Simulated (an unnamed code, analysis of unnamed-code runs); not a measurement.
# Electron capture and emission at an oxygen vacancy in MgO near a conducting channel: barriers and time constants

A transistor's threshold voltage shifts when defects in its gate insulator take up electrons under bias, and recovers when they give them back. Whether a defect contributes to slow bias-temperature instability depends on its two time constants. We estimate them for the oxygen vacancy in rock-salt MgO, which is empty as the F⁺ centre (charge +1) and filled as the neutral F centre. In the empty state the neighbouring Mg ions sit further out, so each transfer of an electron must be accompanied by motion of the lattice.

## Two parabolas and a crossing

Let x = Q/ΔQ run along the straight line from the filled structure (x = 0) to the empty one (x = 1). The first approximation is that both energies are harmonic along this line:

E_A = λ_A(1 − x)²  (trap empty, electron in the channel)

E_B = λ_B x² + ΔE  (trap filled)

A field F that pulls electrons into the insulator lowers the trapped electron, at distance d, against the channel:

ΔE = ΔE₀ − eFd

The electron moves much faster than the ions, so it transfers where the two total energies are equal. With R = λ_B/λ_A, setting E_A = E_B gives a quadratic equation, whose root between the minima is

x∗ = [1 − √(1 − (1 − R)(1 − ΔE/λ_A))]/(1 − R)

The barriers are the heights of the crossing above the two minima:

E_c = λ_A(1 − x∗)²,  E_e = E_c − ΔE = λ_B x∗²

For R = 1 the quadratic term drops out, x∗ = (1 − ΔE/λ)/2, and Marcus's form follows:

E_c = (λ + ΔE)²/4λ

The second approximation is classical ions, which reach the crossing with probability exp(−E/k_BT). The third is a single prefactor, the flux of channel electrons times a cross-section and a tunnelling probability:

k = k₀ exp(−E/k_BT),  k₀ = n v_th σ₀ exp(−d/x₀)

Using k₀ in both directions treats the channel as a reservoir at one energy. Emission really needs empty channel states, not electrons. The chosen n is of the order of the effective density of states in common semiconductor bands, so it can stand in for them in scale.

## The numbers

| quantity | symbol | value | unit | origin |
| --- | --- | --- | --- | --- |
| relaxation energy of charge +1 (trap empty): its energy on the structure of charge 0 over its own minimum | λ_A | 0.4568 | eV | computed [1] |
| relaxation energy of charge 0 (trap filled): its energy on the structure of charge +1 over its own minimum | λ_B | 0.3784 | eV | computed [1] |
| effective mode energy, mean of the two curves | ħω | 55.9 | meV | computed [1] |
| band gap of the host | E_g | 4.45 | eV | computed [1] |
| thermodynamic level less the energy of the channel electrons, without field | ΔE_0 | 0.13 | eV | chosen condition |
| distance of the trap from the channel | d | 8 | Å | chosen condition |
| field in the insulator under stress, pulling electrons in | F | 2 | MV/cm | chosen condition |
| temperature | T | 423 | K | chosen condition |
| electron density in the channel | n | 3.00×10¹⁹ | cm⁻³ | chosen condition |
| capture cross-section without barrier and distance | σ_0 | 1×10⁻¹⁵ | cm² | assumed, of atomic size |
| thermal velocity | v_th | 2.00×10⁷ | cm/s | assumed, typical of a channel |
| decay length of the tunnelling probability | x_0 | 1.2 | Å | assumed |
| level (+1/0) above the valence edge, corrected | ε | 2.342 | eV | computed [1] |

[1] Computed: unnamed code, PBE single points on the straight line between two relaxed structures.

Constants: k_B = 8.6173×10⁻⁵ eV/K.

The chosen offset places the channel states above the MgO valence edge at

E_ch = 2.342 − 0.130 = 2.21 eV

Whether a real channel material has its band there is not computed. PBE's gap is much too small, which makes this placement uncertain. The barriers are untouched by that error, because ΔE₀ is set directly.

**Capture under stress.** The curvature ratio is

R = 0.3784/0.4568 = 0.8284

Since 1 MV/cm × 1 Å = 0.01 eV,

ΔE = 0.130 − 2 × 8 × 0.01 = −0.030 eV

x∗ = [1 − √(1 − (1 − 0.8284)(1 + 0.030/0.4568))]/(1 − 0.8284) = 0.5597

E_c = 0.4568 × (1 − 0.5597)² = 0.0886 eV

Marcus's form with the mean relaxation energy, 0.4176 eV, gives

E_c^M = (0.4176 − 0.030)²/(4 × 0.4176) = 0.0899 eV

**Emission without field.** Now ΔE = ΔE₀, and

x∗₀ = [1 − √(1 − (1 − 0.8284)(1 − 0.130/0.4568))]/(1 − 0.8284) = 0.3694

E_e = 0.3784 × 0.3694² = 0.0516 eV

**Times.** With lengths in cm except in the exponent, where both are in Å,

k₀ = 3.00×10¹⁹ × 2.00×10⁷ × 1×10⁻¹⁵ × exp(−8/1.2) = 7.64×10⁸ s⁻¹

k_BT = 8.6173×10⁻⁵ × 423 = 0.03645 eV

τ_c = exp(0.0886/0.03645)/(7.64×10⁸) = 1.5×10⁻⁸ s

τ_e = exp(0.0516/0.03645)/(7.64×10⁸) = 5.4×10⁻⁹ s

**Zero-point motion.** A quantum oscillator spreads more widely than a classical one. Its spread corresponds to an effective thermal energy

k_BT∗ = ½ħω coth(ħω/2k_BT) = ½ × 0.0559 × coth(0.0559/(2 × 0.03645)) = 0.0433 eV

Put into the exponents, this shortens capture by roughly a third and emission by roughly a fifth. It gives only the size of the effect, since the substitution does not keep detailed balance exactly.

| step | symbol | value | unit |
| --- | --- | --- | --- |
| energy of the channel's electron states above the host's valence edge that the chosen offset implies | E_ch | 2.21 | eV |
| ratio of the curvatures | R | 0.8284 | – |
| offset under stress | ΔE | −0.03000 | eV |
| crossing under stress | x^* | 0.5597 | – |
| capture barrier under stress | E_c | 0.0886 | eV |
| the same by Marcus's form with the mean relaxation energy | E_c^M | 0.0899 | eV |
| crossing without field | x^*_0 | 0.3694 | – |
| emission barrier without field | E_e | 0.0516 | eV |
| prefactor | k_0 | 7.64×10⁸ | 1/s |
| thermal energy | k_BT | 0.03645 | eV |
| capture time under stress | τ_c | 1.5×10⁻⁸ | s |
| emission time in recovery | τ_e | 5.4×10⁻⁹ | s |
| effective thermal energy with zero-point motion | k_BT^* | 0.0433 | eV |

## Test against the computed curves

The parabolas use only the end points of the line. Separate PBE single-point runs supply the other points:

Computed points of the two curves, each over its own minimum (computed: unnamed code, PBE single points on the straight line between two relaxed structures):

| x | charge +1 (eV) | charge 0 (eV) |
| --- | --- | --- |
| −0.60 | 1.1669 | 0.1477 |
| −0.30 | 0.7713 | 0.0363 |
| 0 | 0.4568 | 0 |
| 0.33 | 0.2051 | 0.0430 |
| 0.67 | 0.0498 | 0.1734 |
| 1.00 | 0 | 0.3784 |
| 1.30 | 0.0411 | 0.6277 |
| 1.60 | 0.1641 | 0.9337 |

The reference barriers come from a cubic spline (not-a-knot) through each set of points, with ΔE added to the filled curve, and the crossing located between the two minima.

| quantity | estimate | reference | unit | estimate less reference |
| --- | --- | --- | --- | --- |
| capture barrier under stress: two parabolas against the computed curves | 0.0886 | 0.0902 (a) | eV | −0.0016 (−1.8 %) |
| capture barrier, Marcus's form | 0.0899 | 0.0902 (a) | eV | −3.0×10⁻⁴ (−0.3 %) |
| emission barrier without field | 0.0516 | 0.0531 (a) | eV | −0.0015 (−2.8 %) |

(a) Crossing of cubic splines (not-a-knot) through the computed points between the two minima.

The two-parabola barriers are low by about 1.5 meV, which is negligible beside k_BT. The table shows the cause. Between the minima the empty state's points lie on its parabola, while those of the filled state stand a few per cent above theirs and lift the crossing. Marcus's form comes closer only by cancellation: averaging the relaxation energies raises the barrier by 0.0013 eV, nearly what the missing anharmonicity takes away.

This tests harmonicity along one line, within PBE. It does not test the relaxation energies. Nor need the line pass through the lowest crossing, so on the same energy surfaces the classical barriers are upper bounds.

## How far the times can be trusted

The largest doubt in the computed inputs is the size of the cell. MgO is polar, and ions beyond the 64-site supercell would also respond to the change of charge. The curves carry no correction for this. For a rough estimate, treat everything outside a sphere of the cell's volume, with radius r of roughly 5 Å, as a dielectric continuum. The missing relaxation energy is then (e²/8πε₀r)(1/ε_∞ − 1/ε_s). With computed electronic and static dielectric constants of roughly 3.2 and 11, this is about 0.3 eV, comparable with λ itself. Differentiating Marcus's form shows that about a quarter of any increase in λ goes into each barrier. An addition of 0.4 eV would thus raise both by roughly 0.1 eV and lengthen the times by a factor of ten or somewhat more. PBE's tendency to spread out defect states probably errs in the same direction, but less, because the vacancy's electrons are well confined.

The assumed cross-section may be wrong by one or two orders of magnitude, and the times change in inverse proportion. About half of any change in the offset enters the capture barrier, so 0.1 eV changes τ_c by roughly a factor of four.

For the stated offset and depth, then, capture takes some 15 ns and emission some 5 ns. Even the cell-size and cross-section doubts together leave both well below a millisecond. Such a trap follows the gate signal and can appear as fast noise or as hysteresis under very short pulses, but not as slow drift. Nor does it fill completely under stress: ΔE is smaller in size than k_BT, and detailed balance gives only about two filled traps for each empty one.

Slow drift would need a deeper trap or higher barriers. At this temperature a factor of ten in time costs roughly 3 Å of extra depth at fixed barriers, or 0.08 eV of barrier.

## Range of validity

- **Temperature.** Classical ions require k_BT well above ħω/2. Here it is only slightly above, and the emission barrier is smaller than one quantum ħω. On cooling, nuclear tunnelling takes over and the rates level off.
- **Lattice coupling.** The relaxation energy must span many quanta; here it spans seven or eight. At weak coupling, transitions involving few phonons, or elastic tunnelling, replace the crossing picture.
- **Offset and field.** The crossing lies between the minima only for −λ_B < ΔE < λ_A. At this depth the lower limit is reached near 6 MV/cm, where capture loses its barrier. Beyond either limit, the overlap of vibrational states governs the rate.
- **Distance.** The trap must couple weakly to the channel. Within a few ångströms its state mixes with the channel states, and a hopping rate loses its meaning.
- **Doping.** In a strongly degenerate channel the rates must be summed over occupied states for capture and empty states for emission.
- **Disorder.** The result is for one isolated defect in a crystal. Most gate insulators are amorphous or polycrystalline, and their spread of levels and relaxation energies stretches the response over many decades of time.

Measured cost of this study's runs, whether or not they are used above (unnamed code), all on 4 threads of AMD EPYC 9R45 (Zen 5), shared host:

| run | level | formula | atoms | charge | k-mesh | cutoff | runs | wall time |
| --- | --- | --- | --- | --- | --- | --- | --- | --- |
| cell relaxation | PBE | MgO | 2 | 0 | 11×11×11 | 420 eV | 1 | 1.6 s |
| DFPT phonons | PBE | MgO | 2 | 0 | 10×10×10 | 420 eV | 1 | 1.5 s |
| relaxation of atoms | PBE, spin-polarised | Mg32O31 | 63 | +1 | 1×1×1 | 420 eV | 1 | 12 s |
| relaxation of atoms | PBE | Mg32O31 | 63 | 0 | 1×1×1 | 420 eV | 1 | 7.3 s |
| write-host-input (post-processing) | PBE | MgO | 2 | 0 | – | – | 1 | 0.14 s |
| SCF | PBE | MgO | 8 | 0 | 2×2×2 | 420 eV | 1 | 0.21 s |
| SCF, from a saved state | PBE, spin-polarised | Mg32O31 | 63 | +1 | 1×1×1 | 420 eV | 8 | 3 to 4.7 s each |
| SCF, from a saved state | PBE | Mg32O31 | 63 | 0 | 1×1×1 | 420 eV | 8 | 1.9 to 2.3 s each |

Each time is that of one step. Some steps read the files of earlier runs, which need not all be listed here.
